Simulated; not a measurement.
### Relaxing random alloy of the zinc-blende GaP-GaAs line, x = 0.5 (64 atoms)

The cell holds 64 atoms: 32 Ga, 16 As and 16 P. Its edges and angles: a = 11.259 Å, b = 11.259 Å, c = 11.256 Å, α = 90.0°, β = 90.0°, γ = 90.0°. It derives from GaP (zinc-blende GaP-GaAs) and GaAs, repeated 2×2×2. zinc-blende GaP-GaAs: 64 atoms, 16 of 32 P sites given to As at random, cell and internal coordinates interpolated linearly between the end members (Vegard's rule), displaced by a Gaussian of 0.02 Å. Lattice constants are starting values near those of PBE; then relaxed.

| Property | Result |
| --- | --- |
| method | Kohn-Sham DFT, PBE, PAW (set soft_2), plane waves (and 3 further levels or steps) |
| program | unnamed code |
| settings of one run | cutoff 420 eV, 1×1×1 k-mesh, Fermi-Dirac occupations, smearing width 0.025 eV, threads 4, repeats 1×1×1, PAW set soft 2 |
| cost | 7 runs, 12 min in all on 4 threads of Intel Xeon Platinum 8488C (Sapphire Rapids), shared host (the runs of this entry) |
| notes | One k-point samples the zone, so gaps and level spacings can miss the band edges. The highest filled and lowest empty levels differ by 0.784 eV (at Γ alone); a semilocal functional tends to put such gaps too low. The host structure and its lattice constant were typed by rule, without a check against the phase diagram. Only the Γ point is sampled in the main run, in a cell whose shortest periodic width is 11 Å. |
| energy change in the relaxation | -16.61 meV/atom |
| r.m.s. displacement | 0.065 Å |
| largest displacement | 0.113 Å |
| free energy per atom | -3294.7616 eV/atom |
| density | 4.568 g/cm³ |
| pressure | 0.004408 GPa |
| r.m.s. force component | 0.00151 eV/Å |
| spacing of highest filled and lowest empty level | 0.7845 eV |
| wall time of the 7 DFT runs | 12 min |

Relaxation lowers the energy by 16.6 meV/atom and moves atoms by 0.065 Å r.m.s.; the r.m.s. force component goes from 0.34 to 0.0015 eV/Å. Displacements are taken in the final cell, so they leave out its strain. By the final cutoffs no bond was broken or made. The cell shrank by 0.1 % in volume.

[Hosts, paths, dates, database ids (printed as entryN), source tags and the programs' standing remarks are cut or masked in the printed files.]
